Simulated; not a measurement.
# 1T-TaSeTe monolayer in a perpendicular field

Wanted: the out-of-plane response of the 1T-TaSeTe monolayer. A positive field points along +c.

Method: plane-wave DFT, PBE-D3(BJ), built-in PAW.

Report form: the programs' logs are mostly left out.

### Step 1. Set-up

The cell holds 3 atoms: 1 Te, 1 Ta and 1 Se. Cell: a = 3.828 Å, b = 3.828 Å, c = 38.161 Å, α = 90.0°, β = 90.0°, γ = 120.0°. Vacuum lies along c.

### Step 2. Relaxation

The starting cell is a guess, so the in-plane lattice and the atoms are relaxed first, with the slab cut off from its images along the normal.

File input.yaml:

```yaml
crystal:
  lattice:
    - [3.827645, 0.0, 0.0]
    - [-1.9138225, 3.3148378067, 0.0]
    - [0.0, 0.0, 38.1605983637]
  atoms:
    - { symbol: Te, position: [0.6666666667, 0.3333333333, 0.453347189] }
    - { symbol: Ta, position: [0.0, 0.0, 0.5037622936], spin: 1.0 }
    - { symbol: Se, position: [0.3333333333, 0.6666666667, 0.546652811] }
  periodic: [true, true, false]
magnetization:
  spin_polarized: true
kpoints:
  mp_grid: { grid: [12, 12, 1] }
hamiltonian:
  xc: pbe
  dispersion: d3bj
scf:
  occupations: { method: fermi_dirac, width: 0.05 }
  convergence: { dr2_threshold: 1.0e-09 }
relax:
  f_tol: 0.004
  max_steps: 90
  cell: {}
output:
  write_potential: true
  write_density: true
  volumetric_format: npy
```

Command:

```
dft run input.yaml --threads 2 --pin off --max-ram 3072MiB --backend cpu --events-out ev --progress --plain --runs-dir out
```

Wall time 2.4 min (2 threads of Intel Xeon Platinum 8488C (Sapphire Rapids), shared host); peak memory 1 GiB.

Relaxation path:

| step | energy less that of the first step (eV) | largest force component (eV/Å) | volume (Å³) |
| --- | --- | --- | --- |
| 1 | 0.0000 | 1.5824 | 484.18 |
| 2 | -0.3104 | 0.7661 | 469.91 |
| 3 | -0.5190 | 0.2119 | 438.01 |
| 4 | -0.5550 | 0.0637 | 410.40 |
| 5 | -0.5581 | 0.0110 | 416.86 |
| 6 | -0.5581 | 0.0006 | 416.53 |
| 7* | -0.5568 | 0.0003 | 416.53 |

Relaxation steps marked * repeat the geometry before them on a plane-wave basis chosen anew for their cell, so energy and pressure can jump there.

Forces are held to the 6 operations that the run works with; a distortion that breaks them can't arise in this run.

| cell as run | before | after | change |
| --- | --- | --- | --- |
| a (Å) | 3.828 | 3.550 | -7.2 % |
| b (Å) | 3.828 | 3.550 | -7.2 % |

The atoms that moved most (Å, along periodic axes as changes of fractional coordinates times the final cell, across vacuum about the mean position):

| atom | dx | dy | dz | length |
| --- | --- | --- | --- | --- |
| Se3 | 0.000 | 0.000 | -0.033 | 0.033 |
| Te1 | 0.000 | 0.000 | 0.029 | 0.029 |

Final coordinates:

```cif
data_structure
_symmetry_space_group_name_H-M 'P 1'
_symmetry_Int_Tables_number 1
_cell_length_a 3.5502
_cell_length_b 3.5502
_cell_length_c 38.1606
_cell_angle_alpha 90.000
_cell_angle_beta 90.000
_cell_angle_gamma 120.000
_cell_volume 416.53
loop_
_atom_site_label
_atom_site_type_symbol
_atom_site_fract_x
_atom_site_fract_y
_atom_site_fract_z
_atom_site_occupancy
Te1 Te 0.66667 0.33333 0.45412 1
Ta2 Ta 0.00000 0.00000 0.50387 1
Se3 Se 0.33333 0.66667 0.54578 1
```

This step gave:

| Item | Value |
| --- | --- |
| energy at zero smearing | -22383.9131 eV |

The lattice constant a goes from 3.828 to 3.550 Å.

### Step 3. Atoms held, field 0

A sawtooth potential applies the field, turning back in the middle of the vacuum. With the dipole correction the typed value is the field outside the slab. The induced dipole is small, so the SCF threshold is tight.

The cell differs from the one that the last finished run ended in (c 38.161 → 21.498 Å).

File input.yaml:

```yaml
crystal:
  lattice:
    - [3.5501870526, 0.0, 0.0]
    - [-1.7750935263, 3.0745521757, 0.0]
    - [0.0, 0.0, 21.4979573489]
  atoms:
    - { symbol: Te, position: [0.6666666667, 0.3333333333, 0.4186444253] }
    - { symbol: Ta, position: [0.0, 0.0, 0.5069596573] }
    - { symbol: Se, position: [0.3333333333, 0.6666666667, 0.5813555747] }
kpoints:
  mp_grid: { grid: [12, 12, 1] }
  band_path:
    path: [[0, 0, 0], [0.5, 0, 0], [0.33333333, 0.33333333, 0], [0, 0, 0]]
    npoints: 16
hamiltonian:
  xc: pbe
  dispersion: d3bj
scf:
  occupations: { method: fermi_dirac, width: 0.02585 }
  convergence: { dr2_threshold: 1.0e-10 }
efield:
  axis: 3
  dipole_correction: true
  ramp_position: 0.97
  ramp_width: 0.06
  amplitude: 0
output:
  dos: { projected: true, e_range: [-6, 5] }
  write_potential: true
  write_density: true
  volumetric_format: npy
  elf: true
```

Wall time 8.2 s (2 threads); peak memory 0.62 GiB; 16 s of CPU time.

Numbers from this step:

```
energy at zero smearing        : -22383.9144 eV
work function, upper face      : 4.648 eV
work function, lower face      : 4.157 eV
dipole along the normal        : -0.02958 e·Å
step between the vacuum levels : 0.4904 eV
```

Running mean over a fixed 2.5 Å (it still follows the layers) of the planar mean; the ramp of the sawtooth is left out. Electron's electrostatic potential energy less the Fermi level against z:

z (Å), electron's electrostatic potential energy less the Fermi level (eV) and a bar from the least value:
```
      3.0       4.16 #############################
      3.5       4.16 #############################
      4.0       4.16 #############################
      4.5       4.16 #############################
      5.0       4.15 #############################
      5.5       4.14 #############################
      6.0       4.09 #############################
      6.5       3.87 ############################
      7.0       2.99 ##########################
      7.5       1.60 #######################
      8.0       0.67 #####################
      8.5      -0.90 #################
      9.0      -2.58 ##############
      9.5      -4.74 #########
     10.0      -6.83 ####
     10.5      -8.33 #
     11.0      -8.64 
     11.5      -8.40 #
     12.0      -6.78 ####
     12.5      -3.64 ###########
     13.0      -1.13 #################
     13.5       0.85 #####################
     14.0       2.56 #########################
     14.5       3.96 ############################
     15.0       4.50 ##############################
     15.5       4.61 ##############################
     16.0       4.64 ##############################
     16.5       4.65 ##############################
     17.0       4.65 ##############################
     17.5       4.65 ##############################
     18.0       4.65 ##############################
     18.5       4.65 ##############################
```

The density of states has structure finer than the step of the table below, so its rows give means over 0.2 eV, whole bins alone (the curve runs from -6 to 1.99 eV). Peaks (eV: height): -4.73: 15.2, -3.79: 6.34, -3.49: 7.76, -3.27: 4.97, -2.77: 9.23, -2.55: 6.18, 1.09: 6.30.

Table of density of states by energy, zero at the Fermi level; means over each step:

| energy (eV) | density of states (states/eV a cell) |
| --- | --- |
| -5.8 | 1.19 |
| -5.6 | 1.57 |
| -5.4 | 1.97 |
| -5.2 | 1.56 |
| -5.0 | 1.95 |
| -4.8 | 4.03 |
| -4.6 | 2.29 |
| -4.4 | 1.80 |
| -4.2 | 1.14 |
| -4.0 | 2.50 |
| -3.8 | 4.40 |
| -3.6 | 1.68 |
| -3.4 | 3.38 |
| -3.2 | 3.42 |
| -3.0 | 3.23 |
| -2.8 | 4.28 |
| -2.6 | 3.67 |
| -2.4 | 2.58 |
| -2.2 | 2.81 |
| -2.0 | 2.09 |
| -1.8 | 1.41 |
| -1.6 | 1.20 |
| -1.4 | 1.14 |
| -1.2 | 1.22 |
| -1.0 | 1.01 |
| -0.8 | 1.07 |
| -0.6 | 1.15 |
| -0.4 | 1.34 |
| -0.2 | 1.72 |
| 0.0 | 3.10 |
| 0.2 | 1.23 |
| 0.4 | 0.717 |
| 0.6 | 0.787 |
| 0.8 | 0.535 |
| 1.0 | 2.98 |
| 1.2 | 2.85 |
| 1.4 | 2.31 |
| 1.6 | 2.04 |
| 1.8 | 2.14 |

Projected DOS per atom over height of the atomic layer and energy from the Fermi level. Layers: Te Ta Se from below.

Ten even steps from '0' (0.10 states/eV) to '9' (1.80 states/eV), each cell a mean:
```
090
180
392
010
020
191
040
030
120
210
311
624
835
467
358
446
345
123
737
223
222
111
```
Columns: height of the atomic layer (Å) from 9 to 12.5 (not evenly spaced); rows upwards: energy from the Fermi level (eV) from -5.96 to 1.96.

Electronic bands along the path, in eV, zero at the Fermi level:

| point | band 19 | band 20 | band 21 | band 22 | band 23 | band 24 | band 25 | band 26 |
| --- | --- | --- | --- | --- | --- | --- | --- | --- |
| Γ | -2.80 | -2.62 | 0.02 | 0.18 | 0.18 | 0.64 | 0.64 | 3.40 |
| halfway | -3.43 | -2.74 | -2.01 | -1.01 | -0.53 | 1.27 | 1.70 | 2.97 |
| M | -3.81 | -3.05 | -2.57 | -1.08 | -1.07 | 2.12 | 2.46 | 3.11 |
| halfway | -3.68 | -3.44 | -2.95 | -2.61 | 0.09 | 1.87 | 2.10 | 3.11 |
| K | -4.74 | -3.43 | -3.25 | -3.01 | 1.09 | 1.34 | 1.35 | 3.50 |
| halfway | -3.79 | -2.89 | -2.36 | -1.73 | 0.13 | 0.89 | 1.97 | 2.83 |
| Γ | -2.80 | -2.62 | 0.02 | 0.18 | 0.18 | 0.64 | 0.64 | 3.40 |

Electrostatic potential energy in the ca plane at fractional y = 0.000, with atoms of Ta within 0.2 Å of it. With pseudopotentials it is smooth inside the atoms' cores, unlike the true potential.

Values in eV, 5 rows by 16 columns, each cell a mean:
```
  5   5   5   5   4   2 -14 -32 -11   4   5   5   5   5   5   5
  5   5   5   5   2  -4  -3  -9  -2   1   5   5   5   5   5   5
  5   5   5   5   1 -11  -1   1  -2  -2   4   5   5   5   5   5
  5   5   5   5   3  -1  -5 -17  -3   2   5   5   5   5   5   5
  5   5   5   5   4   3 -17 -33 -13   4   5   5   5   5   5   5
```
Columns run along c (16.0 Å, from fractional 0.17 to 0.92 of the cell; values clipped at the 3rd and 97th percentile), rows up along a (3.6 Å). Atoms in or near the plane, at fractional coordinates: Ta at (0.51, 0.00).

ELF in the ca plane at fractional y = 0.000, with atoms of Ta within 0.2 Å of it. It is the smooth field of the valence electrons, not physical close to the nuclei.

Values, 5 rows by 16 columns, each cell a mean:
```
0.00 0.00 0.00 0.00 0.00 0.03 0.16 0.31 0.46 0.54 0.25 0.12 0.01 0.00 0.00 0.00
0.00 0.00 0.00 0.00 0.02 0.24 0.56 0.56 0.34 0.29 0.60 0.51 0.13 0.01 0.00 0.00
0.00 0.00 0.00 0.00 0.04 0.40 0.66 0.53 0.46 0.41 0.69 0.67 0.24 0.01 0.00 0.00
0.00 0.00 0.00 0.00 0.01 0.16 0.45 0.53 0.33 0.33 0.51 0.39 0.08 0.00 0.00 0.00
0.00 0.00 0.00 0.00 0.00 0.02 0.10 0.24 0.47 0.50 0.20 0.08 0.01 0.00 0.00 0.00
```
Columns run along c (16.0 Å, from fractional 0.09 to 0.83 of the cell), rows up along a (3.6 Å). Atoms in or near the plane, at fractional coordinates: Ta at (0.51, 0.00).

Valence density in the ca plane at fractional y = 0.000, with atoms of Ta within 0.2 Å of it. It is the smooth field of the valence electrons, not physical close to the nuclei.

Values in e/Å³, 5 rows by 16 columns, each cell a mean:
```
0.0 0.0 0.0 0.0 0.0 0.0 0.1 0.2 1.9 2.7 0.3 0.1 0.0 0.0 0.0 0.0
0.0 0.0 0.0 0.0 0.0 0.0 0.2 0.3 0.3 0.4 0.3 0.1 0.0 0.0 0.0 0.0
0.0 0.0 0.0 0.0 0.0 0.0 0.3 0.4 0.2 0.2 0.4 0.2 0.0 0.0 0.0 0.0
0.0 0.0 0.0 0.0 0.0 0.0 0.1 0.3 0.6 0.8 0.3 0.1 0.0 0.0 0.0 0.0
0.0 0.0 0.0 0.0 0.0 0.0 0.1 0.2 2.3 3.2 0.3 0.0 0.0 0.0 0.0 0.0
```
Columns run along c (16.0 Å, from fractional 0.09 to 0.83 of the cell), rows up along a (3.6 Å). Atoms in or near the plane, at fractional coordinates: Ta at (0.51, 0.00).

The work function of the upper face is 4.65 eV.

### Step 4. Single point, field 0.1 V/Å

Edit input.yaml of step 3 so:

```diff
@@ -25,5 +25,4 @@
   ramp_width: 0.06
-  amplitude: 0
+  amplitude: 0.1
 output:
-  dos: { projected: true, e_range: [-6, 5] }
   write_potential: true
@@ -31,2 +30 @@
   volumetric_format: npy
-  elf: true
```

The job ended after 8.9 s (2 threads; peak memory 0.56 GiB).

The dipole is 0.00615 e·Å, 0.0357 e·Å from its value without field.

### Step 5. Single point, field -0.1 V/Å

Edit input.yaml of step 4 so:

```diff
@@ -25,3 +25,3 @@
   ramp_width: 0.06
-  amplitude: 0.1
+  amplitude: -0.1
 output:
```

Elapsed: 8.9 s, on 2 threads; peak memory 0.56 GiB.

The dipole is -0.0653 e·Å, -0.0357 e·Å from its value without field.

### Step 6. Response, atoms held

This step: plane-wave DFT, PBE-D3(BJ), built-in PAW; response to a field along the normal, atoms held.

The dipoles give the slope, and the difference of two potentials shows where the field is screened.

This step gave:

| Property | Result |
| --- | --- |
| equivalent conductor thickness p/(ε₀AE) | 5.922 Å |
| distance between the outer atoms | 3.498 Å |

The dipole of the cell by applied field:

| applied field (V/Å) | dipole of the cell (e·Å) |
| --- | --- |
| -0.1000 | -0.0653 |
| 0.0000 | -0.0296 |
| 0.1000 | 0.00615 |

Local field over the applied field, running mean. From the potentials at -0.1 and 0.1 V/Å; running mean over 2.5 Å. The local field over applied field by z:

z (Å), local field over applied field and a bar:
```
      4.5      0.997 ##############################
      5.0      0.990 ##############################
      5.5      0.975 #############################
      6.0      0.937 ############################
      6.5      0.854 ##########################
      7.0      0.717 #####################
      7.5      0.547 ################
      8.0      0.372 ###########
      8.5      0.210 ######
      9.0      0.094 ##
      9.5      0.048 
     10.0      0.039 
     10.5      0.033 
     11.0      0.038 
     11.5      0.053 #
     12.0      0.075 #
     12.5      0.147 ####
     13.0      0.287 ########
     13.5      0.460 #############
     14.0      0.636 ###################
     14.5      0.797 ########################
     15.0      0.908 ###########################
     15.5      0.964 #############################
     16.0      0.987 ##############################
     16.5      0.995 ##############################
     17.0      0.998 ##############################
```

Electrons, planar mean, per unit field. The induced electron density by z:

| z (Å) | induced electron density (e/Å³ per V/Å) |
| --- | --- |
| 4.5 | 1.5e-5 |
| 5.0 | 4.4e-5 |
| 5.5 | 1.2e-4 |
| 6.0 | 3.2e-4 |
| 6.5 | 7.8e-4 |
| 7.0 | 0.00176 |
| 7.5 | 0.00313 |
| 8.0 | 0.00303 |
| 8.5 | 9.4e-4 |
| 9.0 | 6.8e-4 |
| 9.5 | 4.5e-4 |
| 10.0 | -6.9e-4 |
| 10.5 | -6.7e-4 |
| 11.0 | 5.6e-4 |
| 11.5 | 5.9e-4 |
| 12.0 | -6.2e-4 |
| 12.5 | -5.9e-4 |
| 13.0 | -0.00184 |
| 13.5 | -0.00362 |
| 14.0 | -0.00253 |
| 14.5 | -0.00115 |
| 15.0 | -4.6e-4 |
| 15.5 | -1.7e-4 |
| 16.0 | -6.0e-5 |
| 16.5 | -2.1e-5 |
| 17.0 | -7.0e-6 |

By hand: between -0.1 and 0.1 V/Å the dipole changes by 0.07145 e·Å, a slope of 0.3573 e·Å²/V. A perfect conductor of thickness t has p = ε₀AEt, so t = 180.95 × 0.3573 / 10.915 = 5.92 Å (e/ε₀ = 180.95 V·Å, A in Å²).

The induced dipole is that of a conductor 5.92 Å thick.

### Step 7. Outcome

```
gap without field                          : none
work function, upper face                  : 4.65 eV
step between the vacuum levels             : 0.490 eV
equivalent conductor thickness, atoms held : 5.92 Å
```

The induced dipole equals that of a perfect conductor 5.92 Å thick, while the outer atoms lie 3.50 Å apart. The two faces differ: the vacuum level above lies 0.49 eV higher than the one below. There is no gap over 0.03 eV, with or without the field. The first relaxation ran with spin and lost its moment, and the later runs have none; other magnetic states were not tried. Spin-orbit coupling is left out, which matters for the bands of elements this heavy.

[Logs are printed without paths, hosts, clocks, repeated set-up lines and the standing remarks that a program may print on its own settings, such as how far it seeks lower states.]

[Hosts, paths, dates, database ids (printed as entryN), source tags and the programs' standing remarks are cut or masked in the printed files.]

[Maps of the electrostatic potential energy from the program leave out the sawtooth potential of an applied field or a dipole correction, so their vacuum need not be flat; planar profiles and work functions include it.]

[The density of states shown here was stored with 400 of the rows of the run's finer table, so its peaks can read low, often by over a quarter, or be missed, and its means over a window can be off by a tenth or more.]
